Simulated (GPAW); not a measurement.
Ballistic transport through C2 in line between two C chains, cheap and dear. The cell holds 14 atoms: 14 C. Cell: a = 9.000 Å, b = 9.000 Å, c = 17.880 Å, α = 90.0°, β = 90.0°, γ = 90.0°. Regions: left lead, 6 atoms (6 C); channel, 2 atoms (2 C); right lead, 6 atoms (6 C). Vacuum lies along a and b. The structure is stacked along c, and the current runs across the ab planes. The calculation used GPAW LCAO, PAW setups; Landauer transmission from Green's functions with principal layers (ASE), zero bias (and 1 further level or step) in GPAW 26.7.0, with DZP basis, PBE, grid spacing 0.2 Å, smearing width 0.1 eV, energies (-2, 2, 0.05) eV, broadening 0.0001 eV, 1×1×4 SCF mesh, 22 k-points along the leads, period 5.12 Å, temperature 500 K, bias (0.1, 0.2, 0.5, 1, 1.5, 2) V in one of its runs. The conductance is 1.99 G₀. The transmission at the Fermi level, mean of the spins is 1.99, the thermopower is about 0 (under 1.5 μV/K) and the open channels of the lead there are 2. It took 6 runs, 2.9 min in all on 1 thread of Arm Neoverse N1, shared host (the runs of this entry). In the dzp basis the junction conducts 1.99 G₀ at 500 K, with T = 1.99 a spin at the Fermi level; the sz basis reaches that conductance within 10 %. The junction passes nearly all that the lead offers at the Fermi level. The geometry was built from estimated bond lengths and not relaxed, so the numbers describe this model structure. The currents use the zero-bias T(E) throughout, which holds only while the bias is small against the distance to the nearest feature.

[Hosts, paths, dates, database ids (printed as entryN), source tags and the programs' standing remarks are cut or masked in the printed files.]
